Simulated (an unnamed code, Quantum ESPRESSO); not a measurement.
# BaC2 (R-3m): third-order response, part 2 of 3

Wanted: vibrational spectra of BaC2 (R-3m) from linear and non-linear response.

Quantum ESPRESSO 8.0 development, patched; DFT LDA, scalar-relativistic, plane waves, PseudoDojo norm-conserving pseudopotentials.

So far. Step 5 (Linear response at Γ): The acoustic modes at Γ come out as far as 0.7 cm⁻¹ from zero, where they should vanish, a small numerical error; the Born charges miss their sum rule by 0.0037 e, which is good.

**6. Zone-centre analysis**

A rigid shift of the crystal must cost nothing, but grids and finite bases break this; the acoustic sum rule is imposed before the matrix is diagonalised again. With Born charges the intensities follow, and the static dielectric tensor.

The input, dynmat.in:

```
&INPUT
  fildyn = 'g.dyn'
  asr    = 'crystal'
  fileig = 'dynmat.eig'
  lperm  = .true.
/
```

Command:

```console
dynmat.x -in dynmat.in > dynmat.out
```

Log:

```text
[banner, memory and clock lines left out]
Program DYNMAT v.8.0dev

     Reading Dynamical Matrix from file g.dyn
     ...Force constants read
     ...epsilon and Z* read
     ...Raman cross sections read
     Acoustic Sum Rule: || Z*(ASR) - Z*(orig)|| =    3.743607E-03
     Acoustic Sum Rule: ||dyn(ASR) - dyn(orig)||=    3.677898E-06
     A direction for q was not specified:TO-LO splitting will be absent

     Polarizability (A^3 units)
     multiply by 0.423819 for Clausius-Mossotti correction (not under assume_isolated = 'mt')
        16.352603   -0.000000   -0.000000
        -0.000000   16.352603   -0.000000
        -0.000000   -0.000000   19.410961

     IR activities are in (D/A)^2/amu units
     Raman activities are in A^4/amu units
     multiply Raman by 0.032264 for Clausius-Mossotti correction (not under assume_isolated = 'mt')

# mode   [cm-1]    [THz]      IR          Raman   depol.fact
    1     -0.00   -0.0000    0.0000         0.0000    0.4635
    2     -0.00   -0.0000    0.0000         0.0000    0.7461
    3     -0.00   -0.0000    0.0000         0.0000    0.4978
    4    172.80    5.1804    8.1830         0.0000    0.7292
    5    181.24    5.4334    8.9457         0.0000    0.5608
    6    181.24    5.4334    8.9457         0.0000    0.7472
    7    311.66    9.3435    0.0000       241.0367    0.7500
    8    311.66    9.3435    0.0000       241.0367    0.7500
    9   1847.14   55.3759    0.0000      5013.9250    0.0549

Electronic dielectric permittivity tensor (relative, adimensional)
         4.839157   -0.000000   -0.000000
        -0.000000    4.839157   -0.000000
        -0.000000   -0.000000    5.557178

 ... with zone-center polar mode contributions
        15.690835    0.000000   -0.000000
         0.000000   15.690835    0.000000
        -0.000000    0.000000   16.477016
```

Numbers from this step:

| Item | Value |
| --- | --- |
| mean static dielectric constant | 15.95 |

Unit eigenvectors of the mass-weighted matrix after the sum rule; no LO-TO term. Modes at Γ, with each element's share of the kinetic energy:

| mode | frequency (cm⁻¹) | symmetry | Ba % | C % |
| --- | --- | --- | --- | --- |
| 1 | 0.0 | acoustic | 85 | 15 |
| 2 | 0.0 | acoustic | 85 | 15 |
| 3 | 0.0 | acoustic | 85 | 15 |
| 4 | 172.8 | A2u | 15 | 85 |
| 5 | 181.2 | Eu | 15 | 85 |
| 6 | 181.2 | Eu | 15 | 85 |
| 7 | 311.7 | Eg | 0 | 100 |
| 8 | 311.7 | Eg | 0 | 100 |
| 9 | 1847.1 | A1g | 0 | 100 |

Displacements in mode 4 (172.8 cm⁻¹), the largest set to 1:
```
Ba1  0.00  0.00 -0.17
C2   0.00  0.00  1.00
C3   0.00  0.00  1.00
```

Displacements in mode 7 (311.7 cm⁻¹), the largest set to 1:
```
Ba1  0.00  0.00  0.00
C2   0.00  1.00  0.00
C3   0.00 -1.00  0.00
```

Degenerate modes summed, no LO-TO term. Infrared lines, with heights relative to the strongest:

| position (cm⁻¹) | lines merged | label | IR intensity, relative |
| --- | --- | --- | --- |
| 173 | 1 | A2u | 46 |
| 181 | 2 | Eu | 100 |
| 312 | 2 | Eg | 0.0 |
| 1847 | 1 | A1g | 0.0 |

Degenerate modes summed. Lines of the Raman spectrum (strongest = 100):

| position (cm⁻¹) | lines merged | label | Raman activity, relative |
| --- | --- | --- | --- |
| 173 | 1 | A2u | 0.0 |
| 181 | 2 | Eu | 0.0 |
| 312 | 2 | Eg | 10 |
| 1847 | 1 | A1g | 100 |

Static dielectric tensor (ions relaxed, fixed cell):

```
15.69  0.00  0.00
 0.00 15.69  0.00
 0.00  0.00 16.48
```

The rule moves no optical mode by more than 0.1 cm⁻¹.

**7. Sum rules set otherwise: a sum rule for molecules or wires on a crystal**

This rule also removes rotations, which suits molecules and not a crystal; it is tried to see the harm.

The input, dynmat.in:

```
&INPUT
  fildyn = 'g.dyn'
  asr    = 'zero-dim'
  fileig = 'dynmat.eig'
  lperm  = .true.
/
```

Command:

```console
dynmat.x -in dynmat.in > dynmat.out
```

Log:

```text
[banner, memory and clock lines left out]
Program DYNMAT v.8.0dev

     Reading Dynamical Matrix from file g.dyn
     ...Force constants read
     ...epsilon and Z* read
     ...Raman cross sections read
     Warning: this looks like a crystal, not a molecule in a box: use asr = 'crystal'
     Acoustic Sum Rule: || Z*(ASR) - Z*(orig)|| =    3.743607E-03
     Acoustic Sum Rule: ||dyn(ASR) - dyn(orig)||=    1.094206E-01
     Message from routine dynmat:
     WARNING: the charges keep any dipole. Ignore the strengths of the modes set to zero; with q typed a rigid rotation may get a frequency
     A direction for q was not specified:TO-LO splitting will be absent

     Polarizability (A^3 units)
     multiply by 0.423819 for Clausius-Mossotti correction (not under assume_isolated = 'mt')
        16.352603   -0.000000   -0.000000
        -0.000000   16.352603   -0.000000
        -0.000000   -0.000000   19.410961

     IR activities are in (D/A)^2/amu units
     Raman activities are in A^4/amu units
     multiply Raman by 0.032264 for Clausius-Mossotti correction (not under assume_isolated = 'mt')

# mode   [cm-1]    [THz]      IR          Raman   depol.fact
    1     -0.00   -0.0000    4.3655         4.0963    0.7500
    2     -0.00   -0.0000    2.4265         2.2769    0.7500
    3     -0.00   -0.0000    8.3811         7.8645    0.7500
    4     -0.00   -0.0000    1.8517         1.7375    0.7500
    5     -0.00   -0.0000    0.2645         0.2481    0.7500
    6    172.80    5.1804    8.1830         0.0000    0.7500
    7    302.13    9.0575    0.3011       232.9249    0.7500
    8    302.13    9.0575    0.3011       232.9249    0.7500
    9   1847.14   55.3759    0.0000      5013.9250    0.0549

Electronic dielectric permittivity tensor (relative, adimensional)
         4.839157   -0.000000   -0.000000
        -0.000000    4.839157   -0.000000
        -0.000000   -0.000000    5.557178

 ... with zone-center polar mode contributions
         4.970576    0.000000    0.000000
         0.000000    4.970576    0.000000
         0.000000    0.000000   16.477016
```

The run ended normally, but on settings that are not sound.

The fault: a sum rule for molecules or wires on a crystal; 2 optical modes are projected out to zero frequency, as if they were rotations, and the static dielectric tensor is spoilt.

For a crystal the rule has to be 'simple' or 'crystal'.

Zone-centre frequencies as printed; negative means imaginary. Modes:

| mode | frequency (cm⁻¹) |
| --- | --- |
| 1 | 0 |
| 2 | 0 |
| 3 | 0 |
| 4 | 0 |
| 5 | 0 |
| 6 | 172.8 |
| 7 | 302.1 |
| 8 | 302.1 |
| 9 | 1847 |

**8. Sum rules set otherwise (asr no)**

Without the rule the raw error of the acoustic modes shows.

The input, dynmat.in:

```
&INPUT
  fildyn = 'g.dyn'
  asr    = 'no'
  fileig = 'dynmat.eig'
  lperm  = .true.
/
```

Command:

```console
dynmat.x -in dynmat.in > dynmat.out
```

Log:

```text
[banner, memory and clock lines left out]
Program DYNMAT v.8.0dev

     Reading Dynamical Matrix from file g.dyn
     ...Force constants read
     ...epsilon and Z* read
     ...Raman cross sections read
     A direction for q was not specified:TO-LO splitting will be absent

     Polarizability (A^3 units)
     multiply by 0.423819 for Clausius-Mossotti correction (not under assume_isolated = 'mt')
        16.352603   -0.000000   -0.000000
        -0.000000   16.352603   -0.000000
        -0.000000   -0.000000   19.410961

     IR activities are in (D/A)^2/amu units
     Raman activities are in A^4/amu units
     multiply Raman by 0.032264 for Clausius-Mossotti correction (not under assume_isolated = 'mt')

# mode   [cm-1]    [THz]      IR          Raman   depol.fact
    1      0.40    0.0119    0.0000         0.0000    0.0815
    2      0.65    0.0194    0.0000         0.0000    0.7494
    3      0.65    0.0194    0.0000         0.0000    0.7456
    4    172.80    5.1805    8.1948         0.0000    0.1584
    5    181.25    5.4336    8.9580         0.0000    0.7393
    6    181.25    5.4336    8.9580         0.0000    0.7424
    7    311.66    9.3435    0.0000       241.0367    0.7500
    8    311.66    9.3435    0.0000       241.0367    0.7500
    9   1847.14   55.3759    0.0000      5013.9250    0.0549

Electronic dielectric permittivity tensor (relative, adimensional)
         4.839157   -0.000000   -0.000000
        -0.000000    4.839157   -0.000000
        -0.000000   -0.000000    5.557178

 ... with zone-center polar mode contributions
        15.705083   -0.000000    0.000000
        -0.000000   15.705083   -0.000000
         0.000000   -0.000000   16.492459

 )
 **************************************************************************
```

Numbers from this step:

```
mean static dielectric constant : 15.97
```

Zone-centre frequencies as printed; negative means imaginary. Modes:

| mode | frequency (cm⁻¹) |
| --- | --- |
| 1 | 0.4 |
| 2 | 0.65 |
| 3 | 0.65 |
| 4 | 172.8 |
| 5 | 181.2 |
| 6 | 181.2 |
| 7 | 311.7 |
| 8 | 311.7 |
| 9 | 1847 |

Against the first rule no mode moves by more than 0.7 cm⁻¹.

**9. The LO-TO splitting (1 0 0)**

A longitudinal polar mode sets up a macroscopic field that stiffens it; the term hangs on the direction from which q goes to zero.

The input, dynmat.in:

```
&INPUT
  fildyn = 'g.dyn'
  asr    = 'crystal'
  fileig = 'dynmat.eig'
  q(1)   = 1.0
  q(2)   = 0.0
  q(3)   = 0.0
/
```

Command:

```console
dynmat.x -in dynmat.in > dynmat.out
```

Log:

```text
[banner, memory and clock lines left out]
Program DYNMAT v.8.0dev

     Reading Dynamical Matrix from file g.dyn
     ...Force constants read
     ...epsilon and Z* read
     ...Raman cross sections read
     Acoustic Sum Rule: || Z*(ASR) - Z*(orig)|| =    3.743607E-03
     Acoustic Sum Rule: ||dyn(ASR) - dyn(orig)||=    3.677898E-06

     Polarizability (A^3 units)
     multiply by 0.423819 for Clausius-Mossotti correction (not under assume_isolated = 'mt')
        16.352603   -0.000000   -0.000000
        -0.000000   16.352603   -0.000000
        -0.000000   -0.000000   19.410961

     IR activities are in (D/A)^2/amu units
     Raman activities are in A^4/amu units
     multiply Raman by 0.032264 for Clausius-Mossotti correction (not under assume_isolated = 'mt')

# mode   [cm-1]    [THz]      IR          Raman   depol.fact
    1     -0.00   -0.0000    0.0000         0.0000    0.7483
    2      0.00    0.0000    0.0000         0.0000    0.7500
    3      0.00    0.0000    0.0000         0.0000    0.2548
    4    172.80    5.1804    8.1830         0.0000    0.6387
    5    181.24    5.4334    8.9457         0.0000    0.6043
    6    311.66    9.3435    0.0000       241.0367    0.7500
    7    311.66    9.3435    0.0000       241.0367    0.7500
    8    326.36    9.7839    8.9457         0.0000    0.7500
    9   1847.14   55.3759    0.0000      5013.9250    0.0549

[end of the log left out, with the tail of the file of modes that dynmat.x writes under the same name]
```

Numbers from this step:

| Property | Result |
| --- | --- |
| highest mode moved by the LO-TO term | 326.4 cm⁻¹ |

Zone-centre frequencies as printed; negative means imaginary. Modes:

| mode | frequency (cm⁻¹) |
| --- | --- |
| 1 | 0 |
| 2 | 0 |
| 3 | 0 |
| 4 | 172.8 |
| 5 | 181.2 |
| 6 | 311.7 |
| 7 | 311.7 |
| 8 | 326.4 |
| 9 | 1847 |

The field moves one mode, from 181 to 326 cm⁻¹; the others stay.

**10. Modes along a direction of q (0 0 1)**

The input, dynmat.in:

```
&INPUT
  fildyn = 'g.dyn'
  asr    = 'crystal'
  fileig = 'dynmat.eig'
  q(1)   = 0.0
  q(2)   = 0.0
  q(3)   = 1.0
/
```

Command:

```console
dynmat.x -in dynmat.in > dynmat.out
```

Log:

```text
[banner, memory and clock lines left out]
Program DYNMAT v.8.0dev

     Reading Dynamical Matrix from file g.dyn
     ...Force constants read
     ...epsilon and Z* read
     ...Raman cross sections read
     Acoustic Sum Rule: || Z*(ASR) - Z*(orig)|| =    3.743607E-03
     Acoustic Sum Rule: ||dyn(ASR) - dyn(orig)||=    3.677898E-06

     Polarizability (A^3 units)
     multiply by 0.423819 for Clausius-Mossotti correction (not under assume_isolated = 'mt')
        16.352603   -0.000000   -0.000000
        -0.000000   16.352603   -0.000000
        -0.000000   -0.000000   19.410961

     IR activities are in (D/A)^2/amu units
     Raman activities are in A^4/amu units
     multiply Raman by 0.032264 for Clausius-Mossotti correction (not under assume_isolated = 'mt')

# mode   [cm-1]    [THz]      IR          Raman   depol.fact
    1     -0.00   -0.0000    0.0000         0.0000    0.7458
    2      0.00    0.0000    0.0000         0.0000    0.2725
    3      0.00    0.0000    0.0000         0.0000    0.5034
    4    181.24    5.4334    8.9457         0.0000    0.7390
    5    181.24    5.4334    8.9457         0.0000    0.7180
    6    297.55    8.9202    8.1830         0.0000    0.7499
    7    311.66    9.3435    0.0000       241.0367    0.7500
    8    311.66    9.3435    0.0000       241.0367    0.7500
    9   1847.14   55.3759    0.0000      5013.9250    0.0549

[end of the log left out, with the tail of the file of modes that dynmat.x writes under the same name]
```

This step gave:

```
highest mode moved by the LO-TO term : 297.6 cm⁻¹
```

Zone-centre frequencies as printed; negative means imaginary. Modes:

| mode | frequency (cm⁻¹) |
| --- | --- |
| 1 | 0 |
| 2 | 0 |
| 3 | 0 |
| 4 | 181.2 |
| 5 | 181.2 |
| 6 | 297.6 |
| 7 | 311.7 |
| 8 | 311.7 |
| 9 | 1847 |

The field moves one mode, from 173 to 298 cm⁻¹; the others stay.

**11. The LO-TO splitting (1 1 1)**

The input, dynmat.in:

```
&INPUT
  fildyn = 'g.dyn'
  asr    = 'crystal'
  fileig = 'dynmat.eig'
  q(1)   = 1.0
  q(2)   = 1.0
  q(3)   = 1.0
/
```

Command:

```console
dynmat.x -in dynmat.in > dynmat.out
```

Log:

```text
[banners, grids, parts of the stress and lines that vanish by symmetry left out]
[banner, memory and clock lines left out]
Program DYNMAT v.8.0dev

     Reading Dynamical Matrix from file g.dyn
     ...Force constants read
     ...epsilon and Z* read
     ...Raman cross sections read
     Acoustic Sum Rule: || Z*(ASR) - Z*(orig)|| =    3.743607E-03
     Acoustic Sum Rule: ||dyn(ASR) - dyn(orig)||=    3.677898E-06

     Polarizability (A^3 units)
     multiply by 0.423819 for Clausius-Mossotti correction (not under assume_isolated = 'mt')
        16.352603   -0.000000   -0.000000
        -0.000000   16.352603   -0.000000
        -0.000000   -0.000000   19.410961

     IR activities are in (D/A)^2/amu units
     Raman activities are in A^4/amu units
     multiply Raman by 0.032264 for Clausius-Mossotti correction (not under assume_isolated = 'mt')

# mode   [cm-1]    [THz]      IR          Raman   depol.fact
    1     -0.00   -0.0000    0.0000         0.0000    0.7447
    2      0.00    0.0000    0.0000         0.0000    0.7484
[...]
8    316.44    9.4865    8.7204         0.0000    0.7480
    9   1847.14   55.3759    0.0000      5013.9250    0.0549

[end of the log left out, with the tail of the file of modes that dynmat.x writes under the same name]
```

This step gave:

* highest mode moved by the LO-TO term: 316.4 cm⁻¹

Zone-centre frequencies as printed; negative means imaginary. Modes:

| mode | frequency (cm⁻¹) |
| --- | --- |
| 1 | 0 |
| 2 | 0 |
| 3 | 0 |
| 4 | 175.4 |
| 5 | 181.2 |
| 6 | 311.7 |
| 7 | 311.7 |
| 8 | 316.4 |
| 9 | 1847 |

The field moves 2 modes; the highest of them now lies at 316 cm⁻¹, where the highest that moved away lay at 181.

[end of part 2 of 3]

[Host names and launcher messages were left out of these logs when they were recorded.]

[Logs are printed without paths, hosts, clocks, repeated set-up lines and the standing remarks that a program may print on its own settings, such as how far it seeks lower states.]

[Hosts, paths, dates, database ids (printed as entryN), source tags and the programs' standing remarks are cut or masked in the printed files.]
